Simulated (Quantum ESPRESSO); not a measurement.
# BaZrO3 (Pm-3m): zone-centre phonons, part 4 of 6

Aim: the zone-centre modes of BaZrO3 (Pm-3m).

Quantum ESPRESSO 7.5; DFT PBE, scalar-relativistic, plane waves, GBRV ultrasoft pseudopotentials.

So far. Step 5 (Linear response at Γ): The acoustic modes at Γ come out as far as 4.1 cm⁻¹ from zero, where they should vanish, a small numerical error; the Born charges miss their sum rule by 0.0070 e, which is good. Step 6 (Modes with the sum rule): The rule moves no optical mode by more than 0.3 cm⁻¹.

## Step 8: A frozen mode

The atoms are moved along one mode, by 0.015 Å at most in any Cartesian component, and the restoring forces give its frequency without the response code: a check of the response kernel of this functional.

frozen.in reads:

```
&CONTROL
  calculation = 'scf'
  prefix      = 'x'
  outdir      = './tmp'
  pseudo_dir  = './pseudo'
  tprnfor     = .true.
/
&SYSTEM
  ibrav       = 0
  nat         = 5
  ntyp        = 3
  ecutwfc     = 55.0
  ecutrho     = 440.0
  occupations = 'fixed'
  nbnd        = 22
/
&ELECTRONS
  conv_thr         = 1.0d-11
  mixing_beta      = 0.7
  electron_maxstep = 100
/
ATOMIC_SPECIES
 Ba    137.3270  Ba.upf
 Zr     91.2240  Zr.upf
 O      15.9990  O.upf
CELL_PARAMETERS angstrom
     4.231512285    0.000000000    0.000000000
     0.000000000    4.231512285    0.000000000
     0.000000000    0.000000000    4.231512285
ATOMIC_POSITIONS crystal
 Ba     0.001825789   0.000147826   0.000000000
 Zr     0.498924421   0.499913078   0.500000000
 O     -0.002449840   0.499713177   0.500000000
 O      0.496455168  -0.000198569   0.500000000
 O      0.496455168   0.499713177   0.000000000
K_POINTS automatic
 6 6 6 0 0 0
```

Started as:

```console
OMP_NUM_THREADS=1 mpirun -n 4 pw.x -nk 4 -in frozen.in > frozen.out
```

What it wrote:

```text
[banners, grids, parts of the stress and lines that vanish by symmetry left out]
[banner, memory and clock lines left out]
Program PWSCF v.7.5

     Message from routine setup:
     using ibrav=0 with symmetry is DISCOURAGED, use correct ibrav instead

     G-vector sticks info

     bravais-lattice index     =            0
     lattice parameter (alat)  =       7.9964  a.u.
     unit-cell volume          =     511.3090 (a.u.)^3
     number of atoms/cell      =            5
     number of atomic types    =            3
     number of electrons       =        40.00
     number of Kohn-Sham states=           22
     kinetic-energy cutoff     =      55.0000  Ry
     charge density cutoff     =     440.0000  Ry
     scf convergence threshold =      1.0E-11
     mixing beta               =       0.7000
     number of iterations used =            8  plain     mixing
     Exchange-correlation= SLA  PW   PBE  PBE
                           (   1   4   3   4   0   0   0)

     celldm(1)=   7.996399  celldm(2)=   0.000000  celldm(3)=   0.000000
     celldm(4)=   0.000000  celldm(5)=   0.000000  celldm(6)=   0.000000

     crystal axes: (cart. coord. in units of alat)
               a(1) = (   1.000000   0.000000   0.000000 )
               a(2) = (   0.000000   1.000000   0.000000 )
               a(3) = (   0.000000   0.000000   1.000000 )

     reciprocal axes: (cart. coord. in units 2 pi/alat)
               b(1) = (  1.000000  0.000000  0.000000 )
               b(2) = (  0.000000  1.000000  0.000000 )
               b(3) = (  0.000000  0.000000  1.000000 )

     PseudoPot. # 1 for Ba read from file:
     ./pseudo/Ba.upf
     Pseudo is Ultrasoft + core correction, Zval = 10.0
     Using radial grid of  907 points,  7 beta functions with:
                l(1) =   0
                l(2) =   0
                l(3) =   1
                l(4) =   1
                l(5) =   2
                l(6) =   2
                l(7) =   3
     Q(r) pseudized with  6 coefficients,  rinner =    1.700   1.700   1.700
                                                       1.700   1.700   1.700
                                                       1.700

     PseudoPot. # 2 for Zr read from file:
     ./pseudo/Zr.upf
     Pseudo is Ultrasoft + core correction, Zval = 12.0
     Using radial grid of  887 points,  6 beta functions with:
                l(1) =   0
                l(2) =   0
                l(3) =   1
                l(4) =   1
                l(5) =   2
                l(6) =   2
     Q(r) pseudized with  6 coefficients,  rinner =    1.200   1.200   1.200
                                                       1.200   1.200

     PseudoPot. # 3 for O  read from file:
     ./pseudo/O.upf
     Pseudo is Ultrasoft + core correction, Zval =  6.0
     Using radial grid of  737 points,  5 beta functions with:
                l(1) =   0
                l(2) =   0
                l(3) =   1
                l(4) =   1
                l(5) =   2
     Q(r) pseudized with  8 coefficients,  rinner =    0.900   0.900   0.900
                                                       0.900   0.900

     atomic species   valence    mass     pseudopotential
     Ba               10.00   137.32700     Ba( 1.00)
     Zr               12.00    91.22400     Zr( 1.00)
     O                 6.00    15.99900     O ( 1.00)

      2 Sym. Ops. (no inversion) found

   Cartesian axes

     site n.     atom                  positions (alat units)
         1        Ba     tau(   1) = (   0.0018258   0.0001478   0.0000000  )
         2        Zr     tau(   2) = (   0.4989244   0.4999131   0.5000000  )
         3        O      tau(   3) = (  -0.0024498   0.4997132   0.5000000  )
         4        O      tau(   4) = (   0.4964552  -0.0001986   0.5000000  )
         5        O      tau(   5) = (   0.4964552   0.4997132   0.0000000  )

     number of k points=    80
                       cart. coord. in units 2pi/alat
        k(    1) = (   0.0000000   0.0000000   0.0000000), wk =   0.0092593
        k(    2) = (   0.0000000   0.0000000   0.1666667), wk =   0.0185185
        k(    3) = (   0.0000000   0.0000000   0.3333333), wk =   0.0185185
        [... further k-points left out ...]

     Dense  grid:    79597 G-vectors     FFT dimensions: (  54,  54,  54)

     Smooth grid:    28257 G-vectors     FFT dimensions: (  40,  40,  40)

     Initial potential from superposition of free atoms

     starting charge      39.9828, renormalised to      40.0000

     negative rho (up, down):  1.556E-01 0.000E+00
     Starting wfcs are   38 randomized atomic wfcs

     per-process dynamical memory:    81.9 Mb

     Self-consistent Calculation

     iteration #  1     ecut=    55.00 Ry     beta= 0.70
     Davidson diagonalization with overlap
     ethr =  1.00E-02,  avg # of iterations =  2.0

     negative rho (up, down):  1.543E-01 0.000E+00

     total energy              =    -266.25680476 Ry
     estimated scf accuracy    <       1.62522793 Ry

     iteration #  2     ecut=    55.00 Ry     beta= 0.70
     Davidson diagonalization with overlap
     ethr =  4.06E-03,  avg # of iterations =  4.9

     negative rho (up, down):  1.526E-01 0.000E+00

     total energy              =    -266.10574604 Ry
     estimated scf accuracy    <       5.01192391 Ry

     iteration #  3     ecut=    55.00 Ry     beta= 0.70
     Davidson diagonalization with overlap
     ethr =  4.06E-03,  avg # of iterations =  3.1

     negative rho (up, down):  1.525E-01 0.000E+00

     total energy              =    -267.09746419 Ry
     estimated scf accuracy    <       0.04650515 Ry

     iteration #  4     ecut=    55.00 Ry     beta= 0.70
     Davidson diagonalization with overlap
     ethr =  1.16E-04,  avg # of iterations =  3.5

     negative rho (up, down):  1.535E-01 0.000E+00

     total energy              =    -267.09516313 Ry
     estimated scf accuracy    <       0.02555013 Ry

     iteration #  5     ecut=    55.00 Ry     beta= 0.70
     Davidson diagonalization with overlap
     ethr =  6.39E-05,  avg # of iterations =  3.1

     negative rho (up, down):  1.538E-01 0.000E+00

     total energy              =    -267.10264333 Ry
     estimated scf accuracy    <       0.00356566 Ry

     iteration #  6     ecut=    55.00 Ry     beta= 0.70
     Davidson diagonalization with overlap
     ethr =  8.91E-06,  avg # of iterations =  3.4

     negative rho (up, down):  1.538E-01 0.000E+00

     total energy              =    -267.10251996 Ry
     estimated scf accuracy    <       0.00125530 Ry

     iteration #  7     ecut=    55.00 Ry     beta= 0.70
     Davidson diagonalization with overlap
     ethr =  3.14E-06,  avg # of iterations =  2.2

     negative rho (up, down):  1.538E-01 0.000E+00

     total energy              =    -267.10256555 Ry
     estimated scf accuracy    <       0.00015503 Ry

     iteration #  8     ecut=    55.00 Ry     beta= 0.70
     Davidson diagonalization with overlap
     ethr =  3.88E-07,  avg # of iterations =  4.1

     negative rho (up, down):  1.538E-01 0.000E+00

     total energy              =    -267.10262307 Ry
     estimated scf accuracy    <       0.00002075 Ry

     iteration #  9     ecut=    55.00 Ry     beta= 0.70
     Davidson diagonalization with overlap
     ethr =  5.19E-08,  avg # of iterations =  2.0

     negative rho (up, down):  1.538E-01 0.000E+00

     total energy              =    -267.10261881 Ry
     estimated scf accuracy    <       0.00001625 Ry

     iteration # 10     ecut=    55.00 Ry     beta= 0.70
     Davidson diagonalization with overlap
     ethr =  4.06E-08,  avg # of iterations =  2.2

     negative rho (up, down):  1.538E-01 0.000E+00

     total energy              =    -267.10262001 Ry
     estimated scf accuracy    <       0.00000146 Ry

     iteration # 11     ecut=    55.00 Ry     beta= 0.70
     Davidson diagonalization with overlap
     ethr =  3.64E-09,  avg # of iterations =  3.7

     negative rho (up, down):  1.538E-01 0.000E+00

     total energy              =    -267.10262051 Ry
     estimated scf accuracy    <       0.00000010 Ry

     iteration # 12     ecut=    55.00 Ry     beta= 0.70
     Davidson diagonalization with overlap
     ethr =  2.53E-10,  avg # of iterations =  2.0

     negative rho (up, down):  1.538E-01 0.000E+00

     total energy              =    -267.10262051 Ry
     estimated scf accuracy    <       0.00000003 Ry

     iteration # 13     ecut=    55.00 Ry     beta= 0.70
     Davidson diagonalization with overlap
     ethr =  7.24E-11,  avg # of iterations =  3.4

     negative rho (up, down):  1.538E-01 0.000E+00

     total energy              =    -267.10262052 Ry
     estimated scf accuracy    <          1.9E-09 Ry

     iteration # 14     ecut=    55.00 Ry     beta= 0.70
     Davidson diagonalization with overlap
     ethr =  4.77E-12,  avg # of iterations =  2.3

     negative rho (up, down):  1.538E-01 0.000E+00

     total energy              =    -267.10262052 Ry
     estimated scf accuracy    <          2.4E-10 Ry

     iteration # 15     ecut=    55.00 Ry     beta= 0.70
     Davidson diagonalization with overlap
     ethr =  5.99E-13,  avg # of iterations =  3.5

     negative rho (up, down):  1.538E-01 0.000E+00

     total energy              =    -267.10262052 Ry
     estimated scf accuracy    <          1.8E-11 Ry

     iteration # 16     ecut=    55.00 Ry     beta= 0.70
     Davidson diagonalization with overlap
     ethr =  1.00E-13,  avg # of iterations =  2.0

     negative rho (up, down):  1.538E-01 0.000E+00

     End of self-consistent calculation

          k = 0.0000 0.0000 0.0000 (  3575 PWs)   bands (ev):

   -37.6177 -15.7445 -15.7442 -15.7442 -15.7216  -6.6935  -6.3948  -6.3944
    -0.8583  -0.8583  -0.8579   8.0893   8.0895   8.0895   8.6150   8.6151
     8.6151   9.3283   9.3283   9.3287  12.7345  12.7363

          k = 0.0000 0.0000 0.1667 (  3551 PWs)   bands (ev):

   -37.6171 -15.8666 -15.7427 -15.7427 -15.6404  -6.6925  -6.3889  -6.2330
    -0.8423  -0.8422  -0.8140   7.6547   8.0122   8.0128   8.3830   8.3833
     8.4390   8.7158   9.2406   9.2414  12.8156  13.3072

     [... levels at further k-points left out ...]

     highest occupied, lowest unoccupied level (ev):     9.5659   12.7345

!    total energy              =    -267.10262052 Ry
     estimated scf accuracy    <          6.1E-13 Ry

     The total energy is the sum of the following terms:
     one-electron contribution =     -53.99176936 Ry
     hartree contribution      =      50.68838724 Ry
     xc contribution           =     -67.69301647 Ry
     ewald contribution        =    -196.10622193 Ry

     convergence has been achieved in  16 iterations

     negative rho (up, down):  1.538E-01 0.000E+00

     Forces acting on atoms (cartesian axes, Ry/au):

     atom    1 type  1   force =    -0.00132364   -0.00010726    0.00000000
     atom    2 type  2   force =     0.00051725    0.00004177    0.00000000
     atom    3 type  3   force =     0.00020721    0.00002392    0.00000000
     atom    4 type  3   force =     0.00029957    0.00001744    0.00000000
     atom    5 type  3   force =     0.00029960    0.00002413    0.00000000

     Total force =     0.001502     Total SCF correction =     0.000000

     XML data file, charge density, pseudopotentials, collected wavefunctions
```

The job ended after 52 s (4 MPI ranks of Arm Neoverse V1, shared host; 3.5 min of CPU time).

This step gave:

| Quantity | Value |
| --- | --- |
| gap on the k-mesh | 3.169 eV |
| frequency from the forces | 93.4 cm⁻¹ |
| frequency from linear response | 93.4 cm⁻¹ |

The forces give 93.4 cm⁻¹ against 93.4 cm⁻¹ from linear response after the sum rule.

## Step 9: Modes along a direction of q (1 0 0)

A longitudinal polar mode sets up a macroscopic field that stiffens it; the term hangs on the direction from which q goes to zero.

dynmat.in reads:

```
&INPUT
  fildyn = 'g.dyn'
  asr    = 'simple'
  fileig = 'dynmat.eig'
  q(1)   = 1.0
  q(2)   = 0.0
  q(3)   = 0.0
/
```

Started as:

```console
dynmat.x -in dynmat.in > dynmat.out
```

What it wrote:

```text
[banner, memory and clock lines left out]
Program DYNMAT v.7.5

     Reading Dynamical Matrix from file g.dyn
     ...Force constants read
     ...epsilon and Z* read

     Polarizability (A^3 units)
     multiply by 0.436331 for Clausius-Mossotti correction
        23.367226    0.000000    0.000000
         0.000000   23.367226    0.000000
         0.000000    0.000000   23.367226

     IR activities are in (D/A)^2/amu units

# mode   [cm-1]    [THz]      IR
    1     -0.00   -0.0000    0.0000
    2      0.00    0.0000    0.0000
    3      0.00    0.0000    0.0000
    4     93.36    2.7988   13.1101
    5     93.36    2.7988   13.1101
    6    125.45    3.7610    0.0829
    7    180.68    5.4166   27.2925
    8    180.68    5.4166   27.2925
    9    191.78    5.7494    0.0000
   10    191.78    5.7494    0.0000
   11    191.78    5.7494    0.0000
   12    368.98   11.0617    5.2832
   13    468.38   14.0418   16.0964
   14    468.38   14.0418   16.0964
   15    659.59   19.7741   51.1328

[end of the log left out, with the tail of the file of modes that dynmat.x writes under the same name]
```

Run time: 0.46 s. Hardware: 1 thread.

Numbers from this step:

```yaml
highest_mode_moved_by_the_lo_to_term: 659.6 cm⁻¹
```

Zone-centre frequencies as printed; negative means imaginary. Modes:

| mode | frequency (cm⁻¹) |
| --- | --- |
| 1 | 0 |
| 2 | 0 |
| 3 | 0 |
| 4 | 93.36 |
| 5 | 93.36 |
| 6 | 125.5 |
| 7 | 180.7 |
| 8 | 180.7 |
| 9 | 191.8 |
| 10 | 191.8 |
| 11 | 191.8 |
| 12 | 369 |
| 13 | 468.4 |
| 14 | 468.4 |
| 15 | 659.6 |

The field moves 3 modes; the highest of them now lies at 660 cm⁻¹, where the highest that moved away lay at 468.

## Step 10: Self-consistent run for the response, volume × 0.94

Bonds stiffen under compression, so frequencies follow the volume; the atoms are not relaxed anew.

scf.in reads:

```
&CONTROL
  calculation = 'scf'
  prefix      = 'x'
  outdir      = './tmp'
  pseudo_dir  = './pseudo'
  tprnfor     = .true.
  tstress     = .true.
/
&SYSTEM
  ibrav       = 0
  nat         = 5
  ntyp        = 3
  ecutwfc     = 55.0
  ecutrho     = 440.0
  occupations = 'fixed'
  nbnd        = 22
/
&ELECTRONS
  conv_thr         = 1.0d-12
  mixing_beta      = 0.7
  electron_maxstep = 100
/
ATOMIC_SPECIES
 Ba    137.3270  Ba.upf
 Zr     91.2240  Zr.upf
 O      15.9990  O.upf
CELL_PARAMETERS angstrom
     4.145130653    0.000000000    0.000000000
     0.000000000    4.145130653    0.000000000
     0.000000000    0.000000000    4.145130653
ATOMIC_POSITIONS crystal
 Ba     0.000000000   0.000000000   0.000000000
 Zr     0.500000000   0.500000000   0.500000000
 O      0.000000000   0.500000000   0.500000000
 O      0.500000000   0.000000000   0.500000000
 O      0.500000000   0.500000000   0.000000000
K_POINTS automatic
 6 6 6 0 0 0
```

Started as:

```console
OMP_NUM_THREADS=1 mpirun -n 4 pw.x -nk 4 -in scf.in > scf.out
```

What it wrote:

```text
[banners, grids, parts of the stress and lines that vanish by symmetry left out]
[banner, memory and clock lines left out]
Program PWSCF v.7.5

[...]
kinetic-energy cutoff     =      55.0000  Ry
     charge density cutoff     =     440.0000  Ry
     scf convergence threshold =      1.0E-12
[...]
Exchange-correlation= SLA  PW   PBE  PBE
                           (   1   4   3   4   0   0   0)
[...]
48 Sym. Ops., with inversion, found
[...]
number of k points=    20
[...]
End of self-consistent calculation
[...]
highest occupied, lowest unoccupied level (ev):    10.3894   13.6987
!    total energy              =    -267.09211560 Ry
[...]
convergence has been achieved in  14 iterations
[...]
atom    1 type  1   force =     0.00000000    0.00000000    0.00000000
     atom    2 type  2   force =     0.00000000    0.00000000    0.00000000
     atom    3 type  3   force =     0.00000000    0.00000000    0.00000000
     atom    4 type  3   force =     0.00000000    0.00000000    0.00000000
     atom    5 type  3   force =     0.00000000    0.00000000    0.00000000
     Total force =     0.000000     Total SCF correction =     0.000000
[...]
total   stress  (Ry/bohr**3)                   (kbar)     P=      105.02
[...]
XML data file, charge density, pseudopotentials, collected wavefunctions
```

Wall time 21 s (4 MPI ranks).

Read from the output:

```yaml
volume_per_atom: 14.24 Å³
pressure: 10.50 GPa
gap_on_the_k_mesh: 3.309 eV
```

[end of part 4 of 6]

[Host names and launcher messages were left out of these logs when they were recorded.]

[Logs are printed without paths, hosts, clocks, repeated set-up lines and the standing remarks that a program may print on its own settings, such as how far it seeks lower states.]

[Hosts, paths, dates, database ids (printed as entryN), source tags and the programs' standing remarks are cut or masked in the printed files.]
